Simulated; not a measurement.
## Dielectric response of CaF2 (111) films

Aim: the electronic and static ε of fluorite CaF2 (111) from films of several thicknesses in a field.

Main program and level: unnamed code; plane-wave DFT, PBEsol, built-in PAW.

## 1. The starting structure

The cell holds 6 atoms: 4 F and 2 Ca. Cell: a = 3.861 Å, b = 3.861 Å, c = 22.728 Å, α = 90.0°, β = 90.0°, γ = 120.0°. It derives from CaF2 (fluorite CaF2). Vacuum lies along c.

## 2. Relaxation, 6 atoms, units 2

The structure is relaxed first, because levels and dipoles at a surface follow the positions of the outer atoms.

input.yaml reads:

```yaml
crystal:
  lattice:
    - [3.86080303, 0.0, 0.0]
    - [-1.93040151, 3.3435535, 0.0]
    - [0.0, 0.0, 22.7284987047]
  atoms:
    - { symbol: F, position: [0.66666667, 0.33333333, 0.3959786397] }
    - { symbol: Ca, position: [0.33333333, 0.66666667, 0.4306524265] }
    - { symbol: F, position: [0.0, 0.0, 0.4653262132] }
    - { symbol: F, position: [0.33333333, 0.66666667, 0.5346737868] }
    - { symbol: Ca, position: [0.0, 0.0, 0.5693475735] }
    - { symbol: F, position: [0.66666667, 0.33333333, 0.6040213603] }
kpoints:
  mp_grid: { grid: [12, 12, 1] }
hamiltonian:
  xc: pbesol
scf:
  occupations: { method: fixed }
  convergence: { dr2_threshold: 1.0e-09 }
efield:
  axis: 3
  dipole_correction: true
  ramp_position: 0.97
  ramp_width: 0.06
relax:
  f_tol: 0.003
  max_steps: 100
output:
  write_potential: true
  write_density: true
  volumetric_format: npy
```

Run with:

```console
> dft run input.yaml --threads 4 --pin off --max-ram 16384MiB --backend cpu --events-out ev --progress --plain --runs-dir out
```

Numbers of over 12 decimals in the logs are rounded to 6 here.

The program printed:

```text
Engine: dft, aarch64-unknown-linux-gnu
Pseudopotentials: kind: paw
Pseudopotential: F, paw, valence charge 7, recommended cutoff 420 eV (normal), F.paw
Pseudopotential: Ca, paw, valence charge 10, recommended cutoff 420 eV (normal), Ca.paw
Functional definition: PBEsol
  exchange = pbesol_x
  correlation = pbesol_c
Crystal: 6 atoms, lattice volume = 293.398 Å³
Basis set: ecut = 420 eV, 5787 PW (Γ), exchange–correlation on 54×54×320 points (8 copies of the dense FFT grid, shifted against one another)
Bands: 30, of which v1, the nominal top of the filled ones, is band 24 counted from 1 (23 counted from 0)
Symmetry: 6 space group operations
k-points: 19 of 144 (time reversal used)
Non-local potential: F, projectors of the file, l = 0: 2, l = 1: 2, l = 2: 1
Non-local potential: Ca, projectors of the file, l = 0: 3, l = 1: 2, l = 2: 2
PAW form: soft (Blöchl's): semilocal exchange-correlation on the pseudo side does not see the compensation charge
PAW frozen core: F, regenerated for the run's functional, and the local potential with it (the file was generated under x = pbe(κ = 0.804, μ = 0.219515), c = pbe(β = 0.066725))
PAW frozen core: Ca, regenerated for the run's functional, and the local potential with it (the file was generated under x = pbe(κ = 0.804, μ = 0.219515), c = pbe(β = 0.066725))
PAW one-centre angular grid: F, 110 points (default); XC on 64 Gauss nodes
PAW one-centre angular grid: Ca, 110 points (default); XC on 64 Gauss nodes
Initial density: superposition of atomic densities (neutral atoms: chi_scale 0, normalization atom), corrected by the library's trained network
Initial wavefunctions: pseudopotential atomic-orbital guess
Functional: x = pbesol(κ = 0.804, μ = 0.123457), c = pbesol(β = 0.046)
SCF iter   1: F=—  HF=-6801.080122 eV  |F-HF|=—  |Δ(HF+E_count)|=         —  Δρ=6.88e-3  dr2=8.87e-2  ethr=1.77e-3  p=0.000 e·Å  D=2.64e-14 V/Å  ΔV_dip=-0.00 eV  dr2_dipole=2.60e-10  V_vac-E_F(+/−)=7.67/7.67 eV  ⟨swp⟩=6.8  Hψ=2565  notcnv=0  defer=70
efield: sawtooth ramp at fractional position 0.9700 (set: `efield.ramp_position`, or a place that a band, a saddle search or an elastic batch's reference lends), width 0.0600; the density the first Hamiltonian is built on has a dipole p = 0.000 e·Å; the dipole correction subtracts the counter field D = 2.64e-14 V/Å, which shifts the + side's vacuum level by -0.00 eV against the − side's; the planar-averaged density in the ramp window peaks in size at 3.9e-6 e/Å³
preconditioner: auto → Resta (q_TF=auto, 2.018 Å⁻¹)  ε∞=1.7  [insulator: Δε(μ)=6.397 eV  Ē_g=17.335 eV  n_scr=44 (ndim 8)  ℏωp=14.4 eV  f_vac=0.696  ε∞_Penn≈1.7  vacuum switching on, ρ_ref=2.2e-2 e/Å³]
SCF iter   2: F=—  HF=-6801.057725 eV  |F-HF|=—  |Δ(HF+E_count)|=   2.24e-2  Δρ=2.49e-3  dr2=9.64e-3  ethr=1.85e-4  p=0.000 e·Å  D=5.62e-6 V/Å  ΔV_dip=-0.00 eV  dr2_dipole=1.91e-10  V_vac-E_F(+/−)=8.01/8.01 eV  ⟨swp⟩=3.1  Hψ=1230  notcnv=0  defer=74
density mixer auto → msr1: gapped (density of states about μ 0.00 of a free-electron gas's, 44 screened modes)
SCF iter   3: F=—  HF=-6801.054983 eV  |F-HF|=—  |Δ(HF+E_count)|=   2.74e-3  Δρ=4.52e-4  dr2=4.14e-4  ethr=2.01e-5  p=0.000 e·Å  D=2.20e-6 V/Å  ΔV_dip=-0.00 eV  dr2_dipole=2.00e-11  V_vac-E_F(+/−)=7.95/7.95 eV  ⟨swp⟩=3.1  Hψ=1030  notcnv=0  defer=75
SCF iter   4: F=—  HF=-6801.055042 eV  |F-HF|=—  |Δ(HF+E_count)|=   5.96e-5  Δρ=1.43e-4  dr2=2.54e-5  ethr=8.63e-7  p=-0.000 e·Å  D=-6.12e-7 V/Å  ΔV_dip=0.00 eV  dr2_dipole=6.65e-13  V_vac-E_F(+/−)=7.98/7.98 eV  ⟨swp⟩=2.5  Hψ=975  notcnv=0  defer=75
SCF iter   5: F=—  HF=-6801.055057 eV  |F-HF|=—  |Δ(HF+E_count)|=   1.48e-5  Δρ=7.17e-5  dr2=9.38e-6  ethr=5.29e-8  p=-0.000 e·Å  D=-1.30e-7 V/Å  ΔV_dip=0.00 eV  dr2_dipole=5.84e-14  V_vac-E_F(+/−)=7.98/7.98 eV  ⟨swp⟩=2.1  Hψ=959  notcnv=0  defer=75
SCF iter   6: F=—  HF=-6801.055060 eV  |F-HF|=—  |Δ(HF+E_count)|=   2.78e-6  Δρ=1.89e-5  dr2=6.31e-7  ethr=1.95e-8  p=-0.000 e·Å  D=-7.60e-8 V/Å  ΔV_dip=0.00 eV  dr2_dipole=6.72e-15  V_vac-E_F(+/−)=7.98/7.98 eV  ⟨swp⟩=2.5  Hψ=908  notcnv=0  defer=74
SCF iter   7: F=—  HF=-6801.055120 eV  |F-HF|=—  |Δ(HF+E_count)|=   6.02e-5  Δρ=3.15e-6  dr2=1.40e-8  ethr=1.31e-9  p=-0.000 e·Å  D=-1.00e-7 V/Å  ΔV_dip=0.00 eV  dr2_dipole=3.37e-15  V_vac-E_F(+/−)=7.98/7.98 eV  ⟨swp⟩=2.0  Hψ=980  notcnv=0  defer=73
SCF iter   8: F=—  HF=-6801.055120 eV  |F-HF|=—  |Δ(HF+E_count)|=   8.47e-8  Δρ=1.56e-6  dr2=3.90e-9  ethr=2.91e-11  p=-0.000 e·Å  D=-1.68e-7 V/Å  ΔV_dip=0.00 eV  dr2_dipole=1.06e-13  V_vac-E_F(+/−)=7.98/7.98 eV  ⟨swp⟩=2.0  Hψ=959  notcnv=0  defer=73
SCF iter   9: F=-6801.055120 eV  HF=-6801.055120 eV  |F-HF|=4.55e-12  |Δ(HF+E_count)|=  7.69e-10  Δρ=2.17e-7  dr2=7.59e-11  ethr=2.08e-12  p=0.000 e·Å  D=1.61e-8 V/Å  ΔV_dip=-0.00 eV  dr2_dipole=1.07e-15  V_vac-E_F(+/−)=7.98/7.98 eV  ⟨swp⟩=5.7  Hψ=3231  notcnv=0
SCF 1 converged in 9 iterations: F = -6801.055120 eV  dr2 = 7.59e-11
  greatest PAW one-centre occupation: 0.996 electrons in one spin orbital (limit 2), on the Ca atom at site 4 (counted from 0), in its partial waves of l = 0
relax step   1: F+E_penalty+E_count = -6801.05511999 eV  Δ(F+E_penalty+E_count) = +0.000e0 eV  max|allowed force component| = 1.838e-1 eV/Å  Δτ_max = 0.0000 Å  (9 SCF iters, accepted)
Initial density: handed on by an earlier stage of this run
Initial wavefunctions: those handed on with the density
iter 1 solved again at ethr=1.07e-5 eV; its pass at ethr=3.10e-3 eV (dr2=5.12e-3 eV) is discarded
SCF iter   1: F=—  HF=-6801.065527 eV  |F-HF|=—  |Δ(HF+E_count)|=         —  Δρ=1.26e-3  dr2=5.65e-3  ethr=1.07e-5  p=0.000 e·Å  D=1.61e-8 V/Å  ΔV_dip=-0.00 eV  dr2_dipole=5.51e-14  V_vac-E_F(+/−)=8.00/8.00 eV  ⟨swp⟩=3.7  Hψ=2580  notcnv=0  defer=74
efield: sawtooth ramp at fractional position 0.9700 (set: `efield.ramp_position`, or a place that a band, a saddle search or an elastic batch's reference lends), width 0.0600; the density the first Hamiltonian is built on has a dipole p = 0.000 e·Å; the dipole correction subtracts the counter field D = 1.61e-8 V/Å, which shifts the + side's vacuum level by -0.00 eV against the − side's; the planar-averaged density in the ramp window peaks in size at 1.1e-6 e/Å³
preconditioner: auto → Resta (q_TF=auto, 2.018 Å⁻¹)  ε∞=1.7  [insulator: Δε(μ)=6.723 eV  Ē_g=17.466 eV  n_scr=44 (ndim 8)  ℏωp=14.4 eV  f_vac=0.698  ε∞_Penn≈1.7  vacuum switching on, ρ_ref=2.2e-2 e/Å³]
[...]
SCF iter   6: F=—  HF=-6801.066993 eV  |F-HF|=—  |Δ(HF+E_count)|=   6.23e-5  Δρ=4.42e-6  dr2=3.10e-8  ethr=1.27e-9  p=0.000 e·Å  D=1.21e-7 V/Å  ΔV_dip=-0.00 eV  dr2_dipole=2.74e-15  V_vac-E_F(+/−)=7.97/7.97 eV  ⟨swp⟩=2.0  Hψ=917  notcnv=0  defer=58  κ⁻¹=3.3e-5(r=5)
SCF iter   7: F=—  HF=-6801.066993 eV  |F-HF|=—  |Δ(HF+E_count)|=   2.76e-8  Δρ=2.12e-6  dr2=5.27e-9  ethr=6.47e-11  p=0.000 e·Å  D=1.03e-7 V/Å  ΔV_dip=-0.00 eV  dr2_dipole=1.18e-17  V_vac-E_F(+/−)=7.97/7.97 eV  ⟨swp⟩=2.0  Hψ=848  notcnv=0  defer=58  κ⁻¹=1.8e-6(r=6)
SCF iter   8: F=-6801.066993 eV  HF=-6801.066993 eV  |F-HF|=2.26e-10  |Δ(HF+E_count)|=   1.06e-8  Δρ=3.33e-7  dr2=2.56e-10  ethr=2.08e-12  p=0.000 e·Å  D=9.78e-8 V/Å  ΔV_dip=-0.00 eV  dr2_dipole=7.10e-14  V_vac-E_F(+/−)=7.97/7.97 eV  ⟨swp⟩=7.9  Hψ=3500  notcnv=0
SCF 3 converged in 8 iterations: F = -6801.066993 eV  dr2 = 2.56e-10
relax step   3: F+E_penalty+E_count = -6801.06699257 eV  Δ(F+E_penalty+E_count) = -2.403e-3 eV  max|allowed force component| = 3.069e-2 eV/Å  Δτ_max = 0.0230 Å  (8 SCF iters, accepted)
[...]
relax step   4: F+E_penalty+E_count = -6801.06716548 eV  Δ(F+E_penalty+E_count) = -1.729e-4 eV  max|allowed force component| = 8.453e-3 eV/Å  Δτ_max = 0.0048 Å  (7 SCF iters, accepted)
SCF iter   1: F=—  HF=-6801.067117 eV  |F-HF|=—  |Δ(HF+E_count)|=         —  Δρ=2.56e-5  dr2=7.29e-6  ethr=1.35e-7  p=-0.000 e·Å  D=-8.38e-8 V/Å  ΔV_dip=0.00 eV  dr2_dipole=1.77e-14  V_vac-E_F(+/−)=8.00/8.00 eV  ⟨swp⟩=2.2  Hψ=1156  notcnv=0  defer=73
efield: sawtooth ramp at fractional position 0.9700 (set: `efield.ramp_position`, or a place that a band, a saddle search or an elastic batch's reference lends), width 0.0600; the density the first Hamiltonian is built on has a dipole p = -0.000 e·Å; the dipole correction subtracts the counter field D = -8.38e-8 V/Å, which shifts the + side's vacuum level by +0.00 eV against the − side's; the planar-averaged density in the ramp window peaks in size at 1.1e-6 e/Å³
preconditioner: auto → Resta (q_TF=auto, 2.018 Å⁻¹)  ε∞=1.7  [insulator: Δε(μ)=6.665 eV  Ē_g=17.452 eV  n_scr=44 (ndim 8)  ℏωp=14.4 eV  f_vac=0.698  ε∞_Penn≈1.7  vacuum switching on, ρ_ref=2.2e-2 e/Å³]
SCF iter   2: F=—  HF=-6801.067114 eV  |F-HF|=—  |Δ(HF+E_count)|=   3.52e-6  Δρ=1.35e-5  dr2=1.09e-6  ethr=1.52e-8  p=-0.000 e·Å  D=-3.50e-8 V/Å  ΔV_dip=0.00 eV  dr2_dipole=2.35e-16  V_vac-E_F(+/−)=7.99/7.99 eV  ⟨swp⟩=2.0  Hψ=837  notcnv=0  defer=40  κ⁻¹=1.0e0(r=1)
density mixer auto → broyden: gapped, where msr1 would fit the directions that read negative (density of states about μ 0.00 of a free-electron gas's, 44 screened modes)
SCF iter   3: F=—  HF=-6801.067173 eV  |F-HF|=—  |Δ(HF+E_count)|=   5.91e-5  Δρ=5.62e-6  dr2=8.95e-8  ethr=2.27e-9  p=-0.000 e·Å  D=-2.61e-8 V/Å  ΔV_dip=0.00 eV  dr2_dipole=2.39e-16  V_vac-E_F(+/−)=7.99/7.99 eV  ⟨swp⟩=2.0  Hψ=770  notcnv=0  defer=30  κ⁻¹=1.2e-1(r=2)
SCF iter   4: F=—  HF=-6801.067173 eV  |F-HF|=—  |Δ(HF+E_count)|=   4.64e-9  Δρ=2.35e-6  dr2=1.19e-8  ethr=1.87e-10  p=-0.000 e·Å  D=-3.07e-8 V/Å  ΔV_dip=0.00 eV  dr2_dipole=9.98e-16  V_vac-E_F(+/−)=7.99/7.99 eV  ⟨swp⟩=2.0  Hψ=770  notcnv=0  defer=30  κ⁻¹=6.5e-3(r=3)
SCF iter   5: F=—  HF=-6801.067173 eV  |F-HF|=—  |Δ(HF+E_count)|=   4.95e-9  Δρ=8.38e-7  dr2=1.06e-9  ethr=2.48e-11  p=-0.000 e·Å  D=-1.72e-8 V/Å  ΔV_dip=0.00 eV  dr2_dipole=1.35e-16  V_vac-E_F(+/−)=7.99/7.99 eV  ⟨swp⟩=2.1  Hψ=794  notcnv=0  defer=30  κ⁻¹=6.6e-4(r=4)
SCF iter   6: F=-6801.067173 eV  HF=-6801.067173 eV  |F-HF|=1.07e-10  |Δ(HF+E_count)|=   1.09e-9  Δρ=2.59e-7  dr2=1.06e-10  ethr=2.08e-12  p=-0.000 e·Å  D=-2.08e-8 V/Å  ΔV_dip=0.00 eV  dr2_dipole=6.30e-14  V_vac-E_F(+/−)=7.99/7.99 eV  ⟨swp⟩=7.2  Hψ=3127  notcnv=0
SCF 5 converged in 6 iterations: F = -6801.067173 eV  dr2 = 1.06e-10
relax step   5: F+E_penalty+E_count = -6801.06717303 eV  Δ(F+E_penalty+E_count) = -7.559e-6 eV  max|allowed force component| = 2.367e-4 eV/Å  Δτ_max = 0.0007 Å  (6 SCF iters, accepted)
NSCF: frozen V_eff on 19 k-points
the band table was solved once a step of the walk had ended and its energy, with any forces and stress, was formed, with the checks that follow a solve (3920 applications of the Hamiltonian). They found nothing against the state; the energy, forces and stress were not computed again (output.eigenvalues in the input reference)
WARN: The output density's exchange-correlation potential varies sharply where the density is thin. Do not read a vacuum level from v_tot or v_xc, or from such a field of the output density. On a cell that repeats whose density bears no net charge and no dipole along the vacuum's axis use v_es (v_loc + v_h of the components); under efield.dipole_correction with no amplitude use v_es + v_field, which holds any externa [...]
SCF converged after 6 iterations
Stability not checked: this state was not tested for a lower state beside it, because the mixer in use, unlike msr1, does not test its closes by its own steps (another_mixer; see scf.mixing.algorithm and scf.lower_state_search)
Free energy (F): -6801.067173 eV
Harris-Foulkes:  -6801.067173 eV  (|F-HF|=1.07e-10)
Internal energy: -6801.067173 eV  (E = F + TS)
E sigma→0 (E₀):  -6801.067173 eV
Fermi energy:    -4.858737 eV
Dipole field:    D = 0.000000 V/Å  (p = 0.000000 e·Å, saw-weighted, corrected)
Work function:   Φ+ = 7.9897 eV   Φ− = 7.9897 eV
Levels:          The Fermi level and band energies are counted from a zero that moves with the ramp; work functions are not
--- Per-component energies (eV) ---
  E_band       = -759.514177
  E_kinetic    = 1381.276573
  E_local      = -37295.790742  (includes V_loc(G=0)·N_el)
  E_nonlocal   = 423.431764
  E_hartree    = 17936.529927
  E_xc         = -588.182674
  E_vxc        = -748.838098  (∫ρ·V_xc dr)
  E_paw        = -2447.986232  (= ΣΔE_a)
  E_vpaw       = -392.661190  (= ΣTr[D̂ρ^β])
  E_aug_tail   = 0.008077  (compensation charges beyond the density's cutoff)
  E_efield     = 0.000000  (sawtooth field / dipole correction)
  E_vefield    = 0.000000  (∫n·V_field dr)
  E_ewald      = 13789.238774
  E_core_change = 0.407359  (= ΣΔE_core)
  E_smearing   = -0.000000  (= −TS)
  E_closure    = -0.000000  (closes the sum)
  Σ components = -6801.067173   (vs F -6801.067173, Δ=0.00e0)
--- Forces (eV/Å), atoms counted from 1 ---
  atom   1  F      0.00000000     0.00000000     0.00000770
  atom   2  Ca    -0.00000000    -0.00000000     0.00023639
  atom   3  F     -0.00000000    -0.00000000    -0.00002097
  atom   4  F      0.00000000     0.00000000     0.00002124
  atom   5  Ca     0.00000000     0.00000000    -0.00023668
  atom   6  F     -0.00000000    -0.00000000    -0.00000770
  max |Σ_I F_I| component: 3.10e-8 eV/Å
--- Band table (eV; the first three rows and the last of 19) ---
  k-point 0: bands = [... 20 lower, -5.2459, -5.1949, -5.0557, -5.0557, 1.8041, 2.2138, 3.1677, 3.7978, ... 2 higher]
  k-point 1: bands = [... 20 lower, -5.2501, -5.1550, -5.0609, -5.0595, 1.9254, 2.3019, 3.2660, 3.8473, ... 2 higher]
  k-point 2: bands = [... 20 lower, -5.2114, -5.1075, -5.0778, -5.0332, 2.2570, 2.5569, 3.5532, 3.7980, ... 2 higher]
  k-point 18: bands = [... 20 lower, -5.1228, -5.1228, -5.0715, -4.8838, 3.5473, 3.9087, 3.9087, 4.3186, ... 2 higher]
--- Relaxed structure (5 steps of the walk, 5 accepted, 0 SCFs on fresh bases) ---
  F+E_penalty+E_count = -6801.06717303 eV   max|allowed force component| = 2.367e-4 eV/Å
  atoms:
    - { symbol: F, position: [0.666667, 0.333333, 0.397917] }
    - { symbol: Ca, position: [0.333333, 0.666667, 0.432285] }
    - { symbol: F, position: [-2.8751635269574875e-19, 0, 0.466646] }
    - { symbol: F, position: [0.333333, 0.666667, 0.533354] }
    - { symbol: Ca, position: [3.5557293926526625e-19, 0, 0.567715] }
    - { symbol: F, position: [0.666667, 0.333333, 0.602083] }
```

Run time: 15 s. Hardware: 4 threads of Arm Neoverse V1, shared host; peak memory 0.58 GiB; 58 s of CPU time.

Step by step:

| step | energy less that of the first step (eV) | largest force component (eV/Å) |
| --- | --- | --- |
| 1 | 0.0000 | 0.1838 |
| 2 | -0.0095 | 0.1026 |
| 3 | -0.0119 | 0.0307 |
| 4 | -0.0120 | 0.0085 |
| 5 | -0.0121 | 0.0002 |

The run keeps the 6 symmetry operations that it works with, so distortions that break them were not tested.

The atoms that moved most (Å):

| atom | dx | dy | dz | length |
| --- | --- | --- | --- | --- |
| F1 | 0.000 | 0.000 | 0.044 | 0.044 |
| F6 | 0.000 | 0.000 | -0.044 | 0.044 |
| Ca2 | 0.000 | 0.000 | 0.037 | 0.037 |
| Ca5 | 0.000 | 0.000 | -0.037 | 0.037 |
| F4 | 0.000 | 0.000 | -0.030 | 0.030 |
| F3 | 0.000 | 0.000 | 0.030 | 0.030 |

The relaxed structure:

```cif
data_structure
_symmetry_space_group_name_H-M 'P 1'
_symmetry_Int_Tables_number 1
_cell_length_a 3.8608
_cell_length_b 3.8608
_cell_length_c 22.7285
_cell_angle_alpha 90.000
_cell_angle_beta 90.000
_cell_angle_gamma 120.000
_cell_volume 293.40
loop_
_atom_site_label
_atom_site_type_symbol
_atom_site_fract_x
_atom_site_fract_y
_atom_site_fract_z
_atom_site_occupancy
F1 F 0.66667 0.33333 0.39792 1
Ca2 Ca 0.33333 0.66667 0.43228 1
F3 F 0.00000 0.00000 0.46665 1
F4 F 0.33333 0.66667 0.53335 1
Ca5 Ca 0.00000 0.00000 0.56772 1
F6 F 0.66667 0.33333 0.60208 1
```

Numbers from this step:

```
gap on the k-mesh             : 6.663 eV
dipole along the normal       : 4.18e-7 e·Å
ionisation energy, upper face : 7.990 eV
electron affinity, upper face : 1.327 eV
```

Running mean over 3.152 Å of the planar mean; the ramp of the sawtooth is left out. Table of electron's electrostatic potential energy less the highest filled level by z:

| z (Å) | electron's electrostatic potential energy less the highest filled level (eV) |
| --- | --- |
| 3.0 | 7.99 |
| 3.5 | 7.99 |
| 4.0 | 7.99 |
| 4.5 | 7.99 |
| 5.0 | 7.99 |
| 5.5 | 7.99 |
| 6.0 | 7.98 |
| 6.5 | 7.94 |
| 7.0 | 7.70 |
| 7.5 | 6.64 |
| 8.0 | 4.86 |
| 8.5 | 2.93 |
| 9.0 | 1.16 |
| 9.5 | 0.121 |
| 10.0 | -0.116 |
| 10.5 | -0.259 |
| 11.0 | -0.352 |
| 11.5 | -0.358 |
| 12.0 | -0.312 |
| 12.5 | -0.186 |
| 13.0 | -0.0347 |
| 13.5 | 0.566 |
| 14.0 | 2.07 |
| 14.5 | 3.98 |
| 15.0 | 5.88 |
| 15.5 | 7.33 |
| 16.0 | 7.89 |
| 16.5 | 7.97 |
| 17.0 | 7.99 |
| 17.5 | 7.99 |
| 18.0 | 7.99 |
| 18.5 | 7.99 |
| 19.0 | 7.99 |
| 19.5 | 7.99 |

The relaxation took 5 steps and lowered the energy by 0.012 eV; the largest force on the free atoms ends at 2.4e-4 eV/Å.

The gap is 6.66 eV, with the valence edge 7.99 eV and the conduction edge 1.33 eV under the upper vacuum level.

## 3. The relaxed film, single point, 6 atoms, units 2

The film was relaxed beforehand; a single point on the relaxed positions gives its levels and potential.

input.yaml, the sections that differ from step 2:

```yaml
crystal:
  lattice:
    - [3.8608030283, -2.9e-09, 0.0]
    - [-1.9304015116, 3.3435535029, 0.0]
    - [0.0, 0.0, 22.7284987047]
  atoms:
    - { symbol: F, position: [0.6666666667, 0.3333333333, 0.3979166974] }
    - { symbol: Ca, position: [0.3333333333, 0.6666666667, 0.4322845304] }
    - { symbol: F, position: [0.0, 0.0, 0.4666459292] }
    - { symbol: F, position: [0.3333333333, 0.6666666667, 0.5333540643] }
    - { symbol: Ca, position: [0.0, 0.0, 0.567715474] }
    - { symbol: F, position: [0.6666666667, 0.3333333333, 0.6020833047] }
output:
  eigenvalues: true
  write_potential: true
  write_density: true
  volumetric_format: npy
# kpoints, hamiltonian, scf, efield: as in step 2
# relax: removed
```

The program printed:

```text
[...]
Crystal: 6 atoms, lattice volume = 293.398 Å³
Basis set: ecut = 420 eV, 5787 PW (Γ)
Bands: 30, of which v1, the nominal top of the filled ones, is band 24 counted from 1 (23 counted from 0)
Symmetry: 6 space group operations
k-points: 19 of 144 (time reversal used)
[...]
SCF iter   1: F=—  HF=-6801.093054 eV  |F-HF|=—  |Δ(HF+E_count)|=         —  Δρ=6.93e-3  dr2=9.04e-2  ethr=1.77e-3  p=0.000 e·Å  D=9.66e-8 V/Å  ΔV_dip=-0.00 eV  dr2_dipole=3.36e-10  V_vac-E_F(+/−)=7.65/7.65 eV  ⟨swp⟩=6.8  Hψ=2617  notcnv=0  defer=68
[...]
SCF iter   9: F=-6801.067473 eV  HF=-6801.067473 eV  |F-HF|=3.46e-11  |Δ(HF+E_count)|=  5.26e-10  Δρ=1.79e-7  dr2=5.45e-11  ethr=2.08e-12  p=0.000 e·Å  D=1.17e-7 V/Å  ΔV_dip=-0.00 eV  dr2_dipole=3.47e-15  V_vac-E_F(+/−)=7.99/7.99 eV  ⟨swp⟩=21.1  Hψ=3504  notcnv=0
SCF 1 converged in 9 iterations: F = -6801.067473 eV  dr2 = 5.45e-11
[...]
SCF converged after 9 iterations
Free energy (F): -6801.067473 eV
[...]
Internal energy: -6801.067473 eV  (E = F + TS)
E sigma→0 (E₀):  -6801.067473 eV
Fermi energy:    -4.858793 eV
Dipole field:    D = 0.000000 V/Å  (p = 0.000000 e·Å, saw-weighted, corrected)
Work function:   Φ+ = 7.9898 eV   Φ− = 7.9898 eV
[...]
--- Band table (eV; the first three rows and the last of 19) ---
  k-point 0: bands = [... 20 lower, -5.2459, -5.1949, -5.0557, -5.0557, 1.8037, 2.2130, 3.1336, 3.7672, ... 2 higher]
  k-point 1: bands = [... 20 lower, -5.2501, -5.1551, -5.0609, -5.0596, 1.9250, 2.3010, 3.2318, 3.8400, ... 2 higher]
  k-point 2: bands = [... 20 lower, -5.2114, -5.1076, -5.0778, -5.0333, 2.2565, 2.5561, 3.5200, 3.7938, ... 2 higher]
  k-point 18: bands = [... 20 lower, -5.1229, -5.1229, -5.0716, -4.8839, 3.5476, 3.9086, 3.9086, 4.3188, ... 2 higher]
```

Elapsed: 5.2 s, on 4 threads; peak memory 0.59 GiB; 20 s of CPU time.

Reading the cycles: dr2 is the Hartree energy of the density residual (eV), the measure of convergence; HF is the Harris–Foulkes estimate of the energy, which meets the free energy F at convergence.

This step gave:

```
gap on the k-mesh       : 6.662 eV
dipole along the normal : 8.38e-8 e·Å
```

Running mean over 3.152 Å of the planar mean; the ramp of the sawtooth is left out. Table of electron's electrostatic potential energy less the highest filled level by z:

(Unchanged from step 2.)

The gap is 6.66 eV, with the valence edge 7.99 eV and the conduction edge 1.33 eV under the upper vacuum level.

(Continued in part 2 of 6.)

[Logs are printed without paths, hosts, clocks, repeated set-up lines and the standing remarks that a program may print on its own settings, such as how far it seeks lower states.]

[Hosts, paths, dates, database ids (printed as entryN), source tags and the programs' standing remarks are cut or masked in the printed files.]

[Maps of the electrostatic potential energy from the program leave out the sawtooth potential of an applied field or a dipole correction, so their vacuum need not be flat; planar profiles and work functions include it.]
